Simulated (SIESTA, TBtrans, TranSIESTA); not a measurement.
# Green-function transport: 3 layers of MgO(001) between W(100) leads (relaxed at zero bias, lead layers held), part 2 of 4

Which level of theory is enough for the transmission of 3 layers of MgO(001) between W(100) leads (relaxed at zero bias, lead layers held)? The current runs along the third cell vector; the first and last atoms are layers of the leads.

SIESTA 5.4.2, TranSIESTA 5.4.2 and TBtrans 5.4.2; PBE, numerical atomic orbitals (DZP), PseudoDojo norm-conserving files converted to PSML; other levels are named step by step (the session's first sound run).

So far. Step 2 (Relaxing the channel): The path lists 7 of the run's 8 geometries; the energy of the last one is missing from the table. From the first geometry to the last the energy changes by -0.277 eV. Step 3 (The electrode): SIESTA lists orbital radii in bohr. The longest on the lead's atoms, 6.68 bohr, is 3.54 Å, so two such orbitals overlap up to 7.07 Å; the nearest atoms of layers two apart are 8.26 Å apart. The projectors of the pseudopotentials let the Hamiltonian reach a little farther than the overlap.

## Step 4: Self-consistent junction, 0 V

This step: PBE, numerical atomic orbitals (DZP), PseudoDojo norm-conserving files converted to PSML; open system by non-equilibrium Green functions (TranSIESTA 5.4.2).

System of this step: 3 layers of MgO(001) between W(100) leads as built, then relaxed. The cell holds 19 atoms: 13 W, 3 O and 3 Mg. Its edges and angles: a = 3.180 Å, b = 3.180 Å, c = 27.580 Å, α = 90.0°, β = 90.0°, γ = 90.0°. Regions: left electrode layer, 4 atoms (4 W); scattering region, 11 atoms (5 W, 3 O and 3 Mg); right electrode layer, 4 atoms (4 W). The structure's axis is c.

Now the junction itself. A periodic cycle gives a start, then the density is found from Green functions with open boundaries, summed on a complex contour that starts below the deepest valence shell.

DEV.fdf reads:

```
SystemLabel DEV
NumberOfAtoms 19
NumberOfSpecies 3
%block ChemicalSpeciesLabel
  1 74 W
  2 8 O
  3 12 Mg
%endblock ChemicalSpeciesLabel
LatticeConstant 1.0 Ang
%block LatticeVectors
  3.180000 0.000000 0.000000
  0.000000 3.180000 0.000000
  0.000000 0.000000 27.580000
%endblock LatticeVectors
AtomicCoordinatesFormat Ang
%block AtomicCoordinatesAndAtomicSpecies
  0.000000 0.000000 0.795000 1
  1.590000 1.590000 2.385000 1
  0.000000 0.000000 3.975000 1
  1.590000 1.590000 5.565000 1
  0.000000 -0.000000 7.225477 1
  1.590000 1.590000 8.689652 1
  1.590000 1.590000 10.923527 2
  0.000000 0.000000 10.823861 3
  0.000000 0.000000 12.987125 2
  1.590000 1.590000 12.980767 3
  1.590000 1.590000 15.052711 2
  0.000000 0.000000 15.139077 3
  1.590000 1.590000 17.289148 1
  -0.000000 0.000000 18.761652 1
  1.590000 1.590000 20.419571 1
  0.000000 0.000000 22.015000 1
  1.590000 1.590000 23.605000 1
  0.000000 0.000000 25.195000 1
  1.590000 1.590000 26.785000 1
%endblock AtomicCoordinatesAndAtomicSpecies
XC.Functional GGA
XC.Authors PBE
PAO.BasisSize DZP
PAO.EnergyShift 0.01 Ry
PAO.SplitNorm 0.15
Mesh.Cutoff 300 Ry
ElectronicTemperature 300 K
Spin non-polarized
MaxSCFIterations 200
SCF.MustConverge true
SCF.DM.Tolerance 0.002
SCF.H.Tolerance 0.03 eV
TS.SCF.DM.Tolerance 0.0001
TS.SCF.H.Tolerance 2.205e-04 Ry
SCF.Mixer.Method Pulay
SCF.Mixer.Weight 0.05
SCF.Mixer.History 10
WriteMullikenPop 1
%block kgrid.MonkhorstPack
  8 0 0 0.0
  0 8 0 0.0
  0 0 2 0.0
%endblock kgrid.MonkhorstPack
%block TS.Elecs
  Left
  Right
%endblock TS.Elecs
%block TS.Elec.Left
  HS ELEC.TSHS
  DM-init bulk
  chemical-potential Left
  semi-inf-direction -A3
  electrode-position 1
  bulk true
  Eta 0.0001 eV
  Out-of-core true
  tbt.Out-of-core false
%endblock TS.Elec.Left
%block TS.Elec.Right
  HS ELEC.TSHS
  DM-init bulk
  chemical-potential Right
  semi-inf-direction +A3
  electrode-position end -1
  bulk true
  Eta 0.0001 eV
  Out-of-core true
  tbt.Out-of-core false
%endblock TS.Elec.Right
%block TS.ChemPots
  Left
  Right
%endblock TS.ChemPots
%block TS.ChemPot.Left
  mu V/2
  contour.eq
    begin
      C-Left
      T-Left
    end
%endblock TS.ChemPot.Left
%block TS.Contour.C-Left
  part circle
  from -100.0 eV + V/2 to -10 kT + V/2
  points 40
  method g-legendre
%endblock TS.Contour.C-Left
%block TS.Contour.T-Left
  part tail
  from prev to inf
  points 10
  method g-fermi
%endblock TS.Contour.T-Left
%block TS.ChemPot.Right
  mu -V/2
  contour.eq
    begin
      C-Right
      T-Right
    end
%endblock TS.ChemPot.Right
%block TS.Contour.C-Right
  part circle
  from -100.0 eV - V/2 to -10 kT - V/2
  points 40
  method g-legendre
%endblock TS.Contour.C-Right
%block TS.Contour.T-Right
  part tail
  from prev to inf
  points 10
  method g-fermi
%endblock TS.Contour.T-Right
TS.Elecs.Neglect.Principal true
TS.Contours.Eq.Pole 2.5 eV
%block TS.Contours.nEq
  neq
%endblock TS.Contours.nEq
%block TS.Contour.nEq.neq
  part line
  from -|V|/2 - 5 kT to |V|/2 + 5 kT
  delta 0.02 eV
  method mid-rule
%endblock TS.Contour.nEq.neq
Diag.ParallelOverK true
SaveElectrostaticPotential true
DM.UseSaveDM true
SolutionMethod transiesta
TS.Voltage 0 eV
TS.SCF.dQ.Converge false
TS.Contours.nEq.Eta 0.005 eV
```

Launch:

```
$ OMP_NUM_THREADS=1 mpirun -n 4 siesta DEV.fdf > dzp.scf0.out
```

The program printed:

```text
[set-up: chosen lines alone; mixer, timer, moment and ruler lines and repeats of a warning are left out throughout]
                           *  WELCOME TO SIESTA  *
reinit: Reading from file DEV.fdf
reinit: System Label: DEV
Semicore shell(s) with  8 electrons included in the valence for W
Semicore shell(s) with  8 electrons included in the valence for Mg
# WARNING: This information might be incomplete!
siesta: System type = bulk
initatomlists: Number of atoms, orbitals, and projectors:     19   313   479
redata: Spin configuration                          = none
redata: Mesh Cutoff                                 =   300.0000 Ry
redata: Max. number of SCF Iter                     =      200
Total number of electrons:   230.000000
siesta: k-grid: Number of k-points = 77
Electrode: Left has very few k-points in the semi-infinite direction, at least 20 is recommended.
ts: Voltage                                         =    0.0000 Volts
ts: Electronic temperature                          =  300.000000 K
ts: Solution method                                 =    BTD
ts:           >> Electrodes <<
ts: >> Left
ts:   Semi-infinite direction for electrode         = negative wrt. E3
ts:   Chemical shift                                =    0.000000 eV
ts:   Electronic temperature                        =  300.000000 K
ts:   Bulk H, S in electrode region                 =    T
ts: >> Right
ts:   Semi-infinite direction for electrode         = positive wrt. E3
ts:   Chemical shift                                =    0.000000 eV
ts:   Electronic temperature                        =  300.000000 K
ts:   Bulk H, S in electrode region                 =    T
ts:            >> Residual contour <<
ts:    Number of poles                              =   16
ts:          >> Equilibrium contour <<
 Left principal cell is perfect!
 Right principal cell is perfect!
Attempting to read DM, EDM from TSDE file... Failed...
Attempting to read DM from file... Failed...
transiesta: Initialization run using siesta
InitMesh: MESH = 36 x 36 x 288 = 373248
InitMesh: Mesh cutoff (required, used) =   300.000   301.369 Ry
[...]
iscf     Eharris(eV)        E_KS(eV)     FreeEng(eV)     dDmax    Ef(eV) dHmax(eV)
   scf:    1   -32900.154854   -32989.957097   -32989.973884  1.160965 -2.322948 67.322315
   scf:    2   -31964.842095   -32706.227952   -32706.245551  0.669451 -0.941692221.764099
   scf:    3   -32995.569763   -33011.677110   -33011.700252  0.546269 -2.201640 17.203993
   scf:    4   -33012.357499   -33013.170449   -33013.190117  0.061085 -2.270831 19.663599
   scf:    5   -33014.390273   -33015.114304   -33015.135149  0.060875 -2.274115 13.456116
   scf:    6   -33020.299702   -33018.543715   -33018.558058  0.066151 -2.343216 10.340413
   scf:    7   -33022.068551   -33020.890044   -33020.901735  0.150366 -2.664632 13.453889
   scf:    8   -33021.809332   -33021.376224   -33021.387895  0.029788 -2.753719 11.255289
   scf:    9   -33022.022835   -33022.198539   -33022.216504  0.069404 -3.024725  3.794213
   scf:   10   -33022.270757   -33022.343943   -33022.360658  0.027162 -3.060643  1.777762
   scf:   11   -33022.229189   -33022.345764   -33022.362932  0.017826 -3.102067  1.869264
   scf:   12   -33022.365624   -33022.387633   -33022.404515  0.008183 -3.097851  0.528504
[... 62 further cycles ...]
ts-scf:   54    22318.423975    22318.584884    22318.584884  0.024145 -3.118815  5.422156
ts-q:         D        E1        C1        E2        C2         dQ
ts-q:     0.067    53.910    -0.111    53.910    -0.107 -0.120E+03
ts-scf:   55    22318.461060    22318.618032    22318.618032  0.004910 -3.118815  6.319686
ts-q:     0.067    53.910    -0.111    53.910    -0.107 -0.120E+03
ts-scf:   56    22318.612259    22318.633298    22318.633298  0.002688 -3.118815  2.392522
ts-q:     0.067    53.910    -0.111    53.910    -0.107 -0.120E+03
ts-scf:   57    22318.595463    22318.652904    22318.652904  0.001958 -3.118815  0.676069
ts-q:     0.067    53.910    -0.111    53.910    -0.107 -0.120E+03
ts-scf:   58    22318.668239    22318.649830    22318.649830  0.000578 -3.118815  0.629492
ts-q:     0.067    53.910    -0.111    53.910    -0.107 -0.120E+03
ts-scf:   59    22318.660384    22318.649544    22318.649544  0.000348 -3.118815  0.598685
ts-q:     0.067    53.910    -0.111    53.910    -0.107 -0.120E+03
ts-scf:   60    22318.649962    22318.649617    22318.649617  0.000015 -3.118815  0.594529
ts-q:     0.067    53.910    -0.111    53.910    -0.107 -0.120E+03
ts-scf:   61    22318.652606    22318.650971    22318.650971  0.000128 -3.118815  0.490146
ts-q:     0.067    53.910    -0.111    53.910    -0.107 -0.120E+03
ts-scf:   62    22318.654439    22318.649454    22318.649454  0.000109 -3.118815  0.223891
ts-q:     0.067    53.910    -0.111    53.910    -0.107 -0.120E+03
ts-scf:   63    22318.649547    22318.649332    22318.649332  0.000007 -3.118815  0.205082
ts-q:     0.067    53.910    -0.111    53.910    -0.107 -0.120E+03
ts-scf:   64    22318.647427    22318.649127    22318.649127  0.000123 -3.118815  0.002743
ts-q:     0.067    53.910    -0.111    53.910    -0.107 -0.120E+03
ts-scf:   65    22318.649127    22318.649127    22318.649127  0.000000 -3.118815  0.002604
SCF Convergence by DM+H criterion
max |DM_out - DM_in|         :     0.0000000705
max |H_out - H_in|      (eV) :     0.0026044758
     Q(TS) - Q(dev)          :  -120.2409345552
SCF cycle converged after 65 iterations
[...]
siesta: E_KS(eV) =            29427.9188
[...]
Max 5548.043771    constrained
[...]
Max 5548.043771    constrained
[...]
transiesta: Charge distribution, target =    230.00000
Total charge                  [Q]  :    109.75907
Device                        [D]  :      0.06677
Left                          [E1] :    53.91023
Left                 / device [C1] :    -0.11074
Right                         [E2] :    53.91023
Right                / device [C2] :    -0.10720
Other                         [O]  :      2.08977
Excess charge                [dQ]  : -1.20241E+02
[...]
siesta: Final energy (eV):
siesta:  Band Struct. =  -59515.654332
siesta:       Kinetic =    4384.832139
siesta:       Hartree = -310881.323403
siesta:         Edftu =       0.000000
siesta:       Eso     =       0.000000
siesta:    Ext. field =       0.000000
siesta:         Exch. =   -4248.565903
siesta:         Corr. =    -288.166225
siesta:     Bulk bias =       0.000000
siesta:   Exch.-corr. =   -4536.732128
siesta:  Ion-electron =  358385.868049
siesta:       Ion-ion =  -17924.725825
siesta:       Ekinion =       0.000000
siesta: D3 dispersion =       0.000000
siesta:         Total =   29427.918831
ts:         E-dN  =       0.000000
ts:     Band Stru =     136.878865
ts:       Kinetic =       1.081932
ts:      Ion-elec =  355660.348551
ts:         Total =   22318.649127
siesta:         Fermi =      -3.118815
siesta: Atomic forces (eV/Ang):
siesta:      1   -0.000000    0.000000   35.487634
siesta:      2    0.000000   -0.000000  114.683401
siesta:      3   -0.000000    0.000000  225.217461
siesta:      4   -0.000000   -0.000000-1066.772389
siesta:      5   -0.000000   -0.000000-5397.378394
siesta:      6   -0.000000   -0.000000-4061.980920
siesta:      7    0.000000   -0.000000-1025.439540
siesta:      8    0.000000    0.000000-1828.894356
siesta:      9   -0.000000   -0.000000 -334.071930
siesta:     10   -0.000000    0.000000 -558.622018
siesta:     11    0.000000    0.000000  357.609972
siesta:     12    0.000000   -0.000000  705.955641
siesta:     13   -0.000000    0.000000 2497.651197
siesta:     14    0.000000   -0.000000 4055.264154
siesta:     15   -0.000000    0.000000 5548.043771
siesta:     16    0.000000   -0.000000 1114.793371
siesta:     17   -0.000000    0.000000 -215.222699
siesta:     18    0.000000   -0.000000 -123.683994
siesta:     19   -0.000000    0.000000  -43.129755
siesta: ----------------------------------------
siesta:    Tot    0.000000   -0.000000   -0.489393
[...]
WARNING: BASIS_ENTHALPY and BASIS_HARRIS_ENTHALPY files are deprecated. They will be removed in future releases.
[...]
Mulliken Atomic Populations:
Atom #   charge [q] valence [e]  Species
     1    -0.000005   14.000005  W
     2    -0.000551   14.000551  W
     3     0.026346   13.973654  W
     4     1.074466   12.925534  W
     5    14.016615   -0.016615  W
     6    14.004476   -0.004476  W
     7     6.000041   -0.000041  O
     8    10.000131   -0.000131  Mg
     9     6.000004   -0.000004  O
    10    10.000030   -0.000030  Mg
    11     6.000000   -0.000000  O
    12    10.000009   -0.000009  Mg
    13    14.000180   -0.000180  W
    14    14.002546   -0.002546  W
    15    14.018162   -0.018162  W
    16     1.056650   12.943350  W
    17     0.043972   13.956028  W
    18    -0.002139   14.002139  W
    19     0.000000   14.000000  W
--------------------
 Total   120.240935
[...]
Job completed
Job completed
```

Run time: 6.8 min. Hardware: 4 MPI ranks of Arm Neoverse V2, shared host; peak memory 1.1 GiB.

The run finished; it serves as a test, and its numbers are not taken as the result.

The cycle met its tolerances with 120 electrons missing, so this case is not a sound solution and its transmission is not used. The charge balance is the check that shows it.

## Step 5: Self-consistent junction, 0 V, case periodic cell

This step: PBE, numerical atomic orbitals (DZP), PseudoDojo norm-conserving files converted to PSML; periodic run of the junction (SIESTA 5.4.2).

Changed here: periodic cell. A periodic run needs no contour and no self-energies in its cycle; at zero bias it agrees with the open one where the leads screen well.

Changes to DEV.fdf since step 4:

```diff
@@ -46,6 +46,4 @@
 SCF.MustConverge true
-SCF.DM.Tolerance 0.002
-SCF.H.Tolerance 0.03 eV
-TS.SCF.DM.Tolerance 0.0001
-TS.SCF.H.Tolerance 2.205e-04 Ry
+SCF.DM.Tolerance 0.0001
+SCF.H.Tolerance 0.001 eV
 SCF.Mixer.Method Pulay
@@ -143,5 +141,3 @@
 DM.UseSaveDM true
-SolutionMethod transiesta
-TS.Voltage 0 eV
-TS.SCF.dQ.Converge false
-TS.Contours.nEq.Eta 0.005 eV
+SolutionMethod diagon
+TS.HS.Save true
```

Launch:

```
$ OMP_NUM_THREADS=1 mpirun -n 4 siesta DEV.fdf > periodic.scf0.out
```

The program printed:

```text
[...]
initatomlists: Number of atoms, orbitals, and projectors:     19   313   479
siesta: k-grid: Number of k-points = 77
Attempting to read DM from file... Failed...
InitMesh: MESH = 36 x 36 x 288 = 373248
[...]
iscf     Eharris(eV)        E_KS(eV)     FreeEng(eV)     dDmax    Ef(eV) dHmax(eV)
[...]
scf:   24   -33022.402448   -33022.402446   -33022.419197  0.000043 -3.088028  0.004520
   scf:   25   -33022.402451   -33022.402449   -33022.419198  0.000097 -3.088054  0.002211
   scf:   26   -33022.402459   -33022.402454   -33022.419198  0.000125 -3.088167  0.000856
   scf:   27   -33022.402456   -33022.402455   -33022.419198  0.000016 -3.088180  0.000529
[...]
SCF Convergence by DM+H criterion
max |DM_out - DM_in|         :     0.0000159644
max |H_out - H_in|      (eV) :     0.0005289064
SCF cycle converged after 27 iterations
siesta:         Total =  -33022.402455
siesta:         Fermi =      -3.088180
Job completed
```

Elapsed: 83 s, on 4 MPI ranks; peak memory 1.1 GiB.

Counted from each run's Fermi level, the end layer's on-site energies lie 0.15 eV from those of the bulk electrode, a step that scatters a little.

[end of part 2 of 4]

[Logs are printed without paths, hosts, clocks, repeated set-up lines and the standing remarks that a program may print on its own settings, such as how far it seeks lower states.]

[Hosts, paths, dates, database ids (printed as entryN), source tags and the programs' standing remarks are cut or masked in the printed files.]

[The hand estimate by Mott's formula is printed only where it lies within 25 % of the full integral.]
